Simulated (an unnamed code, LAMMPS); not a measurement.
# Liquid Al at 1400 K (94 atoms): cost and accuracy of settings, part 3 of 3

One fixed geometry of liquid Al at 1400 K (94 atoms) is solved on a ladder of settings. A setting counts as converged where the r.m.s. difference of forces stays under 1 % of the r.m.s. force.

unnamed code; Kohn-Sham DFT, PBE, PAW (set soft_2), plane waves.

The cell: 94 Al. The network of bonds at the start is that of the classical potential that made the cell.

So far. Step 9 (Γ point alone): Forces differ from the reference by 112 meV/Å r.m.s., 11 % of their size, far over a tolerance of 1 %; the energy by +62 meV/atom and the pressure by +0.50 GPa. The setting is coarser than the default on purpose. Step 10 (Support functions low): Forces differ from the reference by 0.47 meV/Å r.m.s., 0.046 % of their size, well within a tolerance of 1 %; the energy by -0.58 meV/atom.

### Step 12. The reference in detail

The comparisons rest on this run, so its electronic structure is set out here.

Neighbours are counted within 3.58 Å (Al-Al).

Length of the force by element and coordination:

| element | coordination | atoms | mean length of the force (eV/Å) | spread | least | most |
| --- | --- | --- | --- | --- | --- | --- |
| Al | all | 94 | 1.53 | 0.863 | 0.286 | 4.39 |
| Al | 6 | 1 | 3.73 | 0 | 3.73 | 3.73 |
| Al | 7 | 2 | 1.34 | 0.986 | 0.352 | 2.32 |
| Al | 8 | 9 | 1.35 | 0.485 | 0.508 | 2.09 |
| Al | 9 | 15 | 1.68 | 0.681 | 0.499 | 2.72 |
| Al | 10 | 29 | 1.61 | 1.01 | 0.315 | 4.39 |
| Al | 11 | 20 | 1.43 | 0.690 | 0.286 | 2.96 |
| Al | 12 | 13 | 1.51 | 0.889 | 0.534 | 3.03 |
| Al | 13 | 5 | 1.07 | 0.696 | 0.428 | 2.32 |

The mean of these charges, 0.038 e, is only the charge that the projection spills.

Löwdin charges by element and coordination (they lack the spilled electrons, 0.038 e an atom on average):

| element | coordination | atoms | mean charge (e) | spread | least | most |
| --- | --- | --- | --- | --- | --- | --- |
| Al | all | 94 | 0.0377 | 0.0496 | -0.0854 | 0.138 |
| Al | 6 | 1 | -0.0462 | 0 | -0.0462 | -0.0462 |
| Al | 7 | 2 | 0.121 | 0.0048 | 0.117 | 0.126 |
| Al | 8 | 9 | 0.0299 | 0.0559 | -0.0854 | 0.102 |
| Al | 9 | 15 | 0.0127 | 0.0447 | -0.0509 | 0.0951 |
| Al | 10 | 29 | 0.0277 | 0.0466 | -0.0854 | 0.0948 |
| Al | 11 | 20 | 0.0408 | 0.0367 | -0.0357 | 0.117 |
| Al | 12 | 13 | 0.0648 | 0.0337 | 0.0126 | 0.131 |
| Al | 13 | 5 | 0.0848 | 0.0535 | -0.0139 | 0.138 |

States in the cell by windows of 1 eV, zero at the Fermi level; the larger projections on atomic orbitals stand beside the total:

| from (eV) | to (eV) | total | Al p | Al s |
| --- | --- | --- | --- | --- |
| -12 | -11 | 0.0 | 0.0 | 0.0 |
| -11 | -10 | 2.0 | 0.6 | 1.4 |
| -10 | -9 | 11.2 | 5.0 | 6.2 |
| -9 | -8 | 15.8 | 8.8 | 7.0 |
| -8 | -7 | 20.7 | 12.4 | 8.1 |
| -7 | -6 | 23.1 | 14.2 | 8.7 |
| -6 | -5 | 28.3 | 18.0 | 10.1 |
| -5 | -4 | 28.4 | 18.7 | 9.5 |
| -4 | -3 | 35.9 | 25.6 | 10.1 |
| -3 | -2 | 34.7 | 25.9 | 8.4 |
| -2 | -1 | 40.2 | 29.3 | 10.1 |
| -1 | 0 | 41.9 | 29.8 | 10.8 |
| 0 | 1 | 43.5 | 30.4 | 11.0 |
| 1 | 2 | 44.3 | 31.1 | 10.1 |

The levels nearest the highest filled one (over half full), pooled over k-points and spins:

| level less the highest filled one (eV) | occupation |
| --- | --- |
| -0.0231 | 1.29 |
| -0.0228 | 1.28 |
| -0.0161 | 1.22 |
| -0.008 | 1.14 |
| -0.0055 | 1.11 |
| 0 | 1.05 |
| 0.0064 | 0.992 |
| 0.0223 | 0.84 |
| 0.0292 | 0.776 |
| 0.0385 | 0.694 |
| 0.0449 | 0.641 |
| 0.045 | 0.64 |

Electrostatic potential energy in the ac plane at fractional y = 0.607, with atoms of Al within 0.2 Å of it. With pseudopotentials it is smooth inside the atoms' cores, unlike the true potential.

Values in eV, 13 rows by 16 columns, each cell a mean:
```
  5   6   5   7   7   8   9   9   6  -3   0   8   7   0   2   5
  5  -4  -8  -3   5   6   9   9   6  -2   1   7   2  -5   0   6
  8  -3  -8  -2   7   7   8   9   9   8   8   7  -5  -5  -7   7
  9   8   6   6   5  -5  -5   6   9   8  -1  -5   0  -1   2   7
  5   9   8   6   2  -9  -9   4   7   4  -8  -6  -3   3  -6  -6
  2  -1   0   6   6  -1   1   5  -6  -9  -1   0   3   0  -8  -8
  0  -6  -7   2  -3  -7  -6   5  -3  -6   4   4  -7  -7  -2   4
  1  -4  -2   6   0  -7  -3   7   7   5   5   4  -6  -7   0   1
 -8   5   7   7   8   6   7   4  -2   1   4   3   0   4  -3  -5
 -3   6   5   4   5  -5  -6  -1  -7   1   6  -6 -11   0   2  -6
 -2   3   7   7   3  -8  -7   1   6   6   7   2  -2   5   7   4
 -7   0   6   6   7   3   2   7   6   1   5   8   4  -5  -4   1
  6   7   7   6   8   9   9   9   6   2   5   8   0  -6  -8   3
```
Columns run along a (12.2 Å; values clipped at the 3rd and 97th percentile), rows up along c (12.2 Å). Atoms in or near the plane, at fractional coordinates: Al at (0.70, 0.66), Al at (0.34, 0.47), Al at (0.84, 0.81), Al at (0.81, 0.46), Al at (0.97, 0.32), Al at (0.93, 0.60), Al at (0.11, 0.49), Al at (0.37, 0.20), Al at (0.86, 0.04).

ELF in the ac plane at fractional y = 0.607, with atoms of Al within 0.2 Å of it. It is the smooth field of the valence electrons, not physical close to the nuclei.

Values, 13 rows by 16 columns, each cell a mean:
```
0.44 0.50 0.41 0.37 0.38 0.36 0.19 0.17 0.65 0.82 0.67 0.33 0.49 0.69 0.64 0.49
0.66 0.70 0.21 0.53 0.65 0.58 0.31 0.16 0.51 0.69 0.59 0.42 0.58 0.56 0.67 0.54
0.37 0.47 0.25 0.50 0.45 0.40 0.34 0.20 0.19 0.33 0.37 0.52 0.60 0.19 0.40 0.42
0.16 0.25 0.50 0.54 0.57 0.44 0.50 0.51 0.22 0.31 0.42 0.49 0.77 0.67 0.72 0.47
0.49 0.26 0.35 0.50 0.70 0.30 0.27 0.58 0.45 0.75 0.53 0.13 0.48 0.57 0.42 0.41
0.77 0.56 0.49 0.43 0.50 0.66 0.65 0.61 0.46 0.53 0.81 0.53 0.57 0.73 0.37 0.31
0.65 0.18 0.19 0.58 0.48 0.20 0.46 0.61 0.54 0.53 0.57 0.49 0.31 0.39 0.76 0.57
0.73 0.52 0.38 0.45 0.47 0.31 0.50 0.38 0.50 0.64 0.50 0.60 0.44 0.35 0.71 0.60
0.34 0.53 0.46 0.45 0.37 0.44 0.51 0.50 0.60 0.75 0.60 0.64 0.70 0.70 0.66 0.17
0.58 0.51 0.53 0.62 0.60 0.36 0.48 0.79 0.46 0.58 0.57 0.48 0.23 0.52 0.48 0.39
0.59 0.48 0.38 0.41 0.59 0.25 0.22 0.70 0.52 0.46 0.46 0.56 0.63 0.56 0.37 0.59
0.42 0.50 0.56 0.51 0.51 0.51 0.42 0.37 0.44 0.63 0.60 0.45 0.65 0.50 0.53 0.72
0.43 0.39 0.49 0.49 0.32 0.17 0.10 0.15 0.52 0.80 0.66 0.34 0.52 0.19 0.26 0.63
```
Columns run along a (12.2 Å), rows up along c (12.2 Å). Atoms in or near the plane, at fractional coordinates: Al at (0.70, 0.66), Al at (0.34, 0.47), Al at (0.84, 0.81), Al at (0.81, 0.46), Al at (0.97, 0.32), Al at (0.93, 0.60), Al at (0.11, 0.49), Al at (0.37, 0.20), Al at (0.86, 0.04).

Löwdin charges run from -0.09 to +0.14 e, about a mean that is the spilled charge alone. Among metals such projection charges depend strongly on the orbitals used and are no measure of ionicity. Within 0.4 eV of the Fermi level the largest share is Al p (73 % of the projected weight).

### Step 13. Distances and neighbours

These statistics describe the geometry on which the runs were made.

Density 2.31 g/cm³, 19.44 Å³ an atom.

Pair distribution function in bins of 0.1 Å:

| r (Å) | total |
| --- | --- |
| 2.15 | 0.00 |
| 2.25 | 0.51 |
| 2.35 | 0.60 |
| 2.45 | 0.88 |
| 2.55 | 1.61 |
| 2.65 | 1.55 |
| 2.75 | 2.65 |
| 2.85 | 2.36 |
| 2.95 | 2.08 |
| 3.05 | 1.84 |
| 3.15 | 1.16 |
| 3.25 | 1.03 |
| 3.35 | 0.91 |
| 3.45 | 0.80 |
| 3.55 | 0.81 |
| 3.65 | 0.81 |
| 3.75 | 0.92 |
| 3.85 | 0.71 |
| 3.95 | 0.63 |
| 4.05 | 0.56 |
| 4.15 | 0.78 |
| 4.25 | 0.55 |
| 4.35 | 0.75 |
| 4.45 | 0.81 |
| 4.55 | 0.83 |
| 4.65 | 1.06 |
| 4.75 | 1.32 |
| 4.85 | 1.07 |
| 4.95 | 1.19 |
| 5.05 | 1.20 |
| 5.15 | 1.18 |
| 5.25 | 1.18 |
| 5.35 | 1.15 |
| 5.45 | 1.13 |
| 5.55 | 1.04 |
| 5.65 | 1.21 |
| 5.75 | 1.02 |
| 5.85 | 0.93 |
| 5.95 | 0.83 |
| 6.05 | 1.02 |

Bonds by pair of elements; cutoffs follow the first minimum of g(r), held within bounds set by covalent radii, and pairs that aren't listed don't count as bonded:

| pair A-B | cutoff (Å) | bonds | mean length (Å) | spread (Å) | shortest (Å) | B about A | A about B |
| --- | --- | --- | --- | --- | --- | --- | --- |
| Al-Al | 3.58 | 479 | 2.96 | 0.319 | 2.20 | 10.2 | 10.2 |

How many atoms have how many bonded neighbours:

| element | mean | 6 | 7 | 8 | 9 | 10 | 11 | 12 | 13 |
| --- | --- | --- | --- | --- | --- | --- | --- | --- | --- |
| Al | 10.2 | 1 | 2 | 9 | 15 | 29 | 20 | 13 | 5 |

By these cutoffs 31 % of Al atoms have 10 bonded neighbours.

The surroundings of Al9, picked at random, nearest first, numbered as they follow in the input and with coordinates relative to it.

| atom | x | y | z | distance (Å) | bonds | Löwdin charge (e) | Fx | Fy | Fz (eV/Å) |
| --- | --- | --- | --- | --- | --- | --- | --- | --- | --- |
| Al9 | 0.00 | 0.00 | 0.00 | 0.00 | 8 | 0.05 | -0.60 | 1.71 | -0.93 |
| Al25 | 0.84 | -2.11 | 0.58 | 2.34 | 10 | -0.01 | -0.27 | -1.09 | -0.72 |
| Al1 | -0.08 | 2.30 | -1.38 | 2.68 | 9 | -0.02 | 1.57 | -0.90 | 1.46 |
| Al14 | -0.90 | -1.31 | 2.20 | 2.71 | 12 | 0.07 | -0.09 | 2.07 | 1.05 |
| Al21 | -1.22 | 1.70 | 1.82 | 2.77 | 7 | 0.13 | 0.10 | -0.18 | -0.29 |
| Al51 | 0.87 | -0.10 | -2.98 | 3.10 | 11 | 0.12 | -0.16 | 0.49 | 0.54 |
| Al56 | 1.69 | -0.33 | 2.65 | 3.16 | 10 | 0.07 | -0.66 | -0.05 | -0.32 |
| Al93 | -0.56 | -2.51 | -1.87 | 3.18 | 10 | 0.09 | -0.27 | 0.16 | 0.05 |
| Al15 | 1.70 | 2.66 | 0.49 | 3.19 | 9 | 0.05 | 0.24 | 0.24 | 0.57 |
| Al7 | -3.02 | -0.21 | -1.92 | 3.58 | 8 | 0.07 | 1.27 | 0.57 | -1.56 |
| Al8 | -3.53 | -0.69 | 0.37 | 3.61 | 8 | 0.03 | 0.36 | -0.01 | 1.67 |
| Al65 | 3.45 | -1.23 | 0.40 | 3.68 | 9 | 0.10 | -0.05 | 0.45 | 0.21 |
| Al58 | 2.73 | 2.61 | -2.12 | 4.34 | 10 | 0.04 | 2.02 | 0.00 | 3.22 |

The column of bonds counts only the pairs Al-Al within 3.58 Å; other neighbours, such as metal atoms beside each other in a compound, aren't counted, and periodic images can show an atom twice.

### Step 14. Outcome

```yaml
free_energy_per_atom: -537.1175 eV/atom
pressure: 2.277 GPa
r_m_s_force_component: 1.016 eV/Å
wall_time_of_the_8_dft_runs: 21 min
```

**Reading.** Tightening the reference moves its forces by 0.017 % with a cutoff of 600 eV, within the tolerance. No finished run tests a denser k-mesh on its own, so convergence there is open, and in a cell without a clear gap sampling can be the largest error. Of the other numerical variants, support functions low (0.046 %) stays within 1 % of the reference; cutoff 300 eV (1.2 %) and Γ point alone (11 %) lie over 1 %. Among the changes of functional, dispersion, potentials or spin set against this reference, functional LDA moves the forces most, by 77 meV/Å r.m.s. (7.6 %). Differences between support functions and plane waves include what basis error the plane-wave run still has.

59 levels are partly filled, by over 2 % (on the run's k-points), as in a metal. With the cutoffs above, 31 % of Al atoms have 10 bonded neighbours.

What to keep in mind: The force components of 1.0 eV/Å r.m.s. come partly from thermal motion and partly from the difference between the classical potential and DFT. The pressure of 2.3 GPa is that of one thermal frame, in which the classical model's bond lengths enter as well as the volume, without the kinetic term.

Measured cost of this study's runs, whether or not they are used above (Al, 94 atoms), on shared hosts:

| program | run | level | k-mesh | cutoff | hardware | wall time |
| --- | --- | --- | --- | --- | --- | --- |
| unnamed code | SCF and DOS | PBE | 2×2×2 | 420 eV | 4 threads of Arm Neoverse V1 | 3.3 min |
| unnamed code | SCF and DOS | PBE | 2×2×2 | 600 eV | 4 threads of Arm Neoverse V1 | 4.5 min |
| unnamed code | SCF and DOS (altered settings) | PBE | 2×2×2 | 300 eV | 4 threads of Arm Neoverse V1 | 1.7 min |
| unnamed code | SCF and DOS | revPBE | 2×2×2 | 420 eV | 4 threads of Arm Neoverse V1 | 3.2 min |
| unnamed code | SCF and DOS | PBE+D3(BJ) | 2×2×2 | 420 eV | 4 threads of Arm Neoverse V1 | 3.2 min |
| unnamed code | SCF and DOS | LDA | 2×2×2 | 420 eV | 4 threads of Arm Neoverse V1 | 2.8 min |
| unnamed code | SCF and DOS (altered settings) | PBE | 1×1×1 | 420 eV | 4 threads of Arm Neoverse V1 | 16 s |
| unnamed code | SCF | PBE, low-accuracy support functions | 2×2×2 | 420 eV | 4 threads of Arm Neoverse V1 | 2.4 min |

[Logs are printed without paths, hosts, clocks, repeated set-up lines and the standing remarks that a program may print on its own settings, such as how far it seeks lower states.]

[Hosts, paths, dates, database ids (printed as entryN), source tags and the programs' standing remarks are cut or masked in the printed files.]
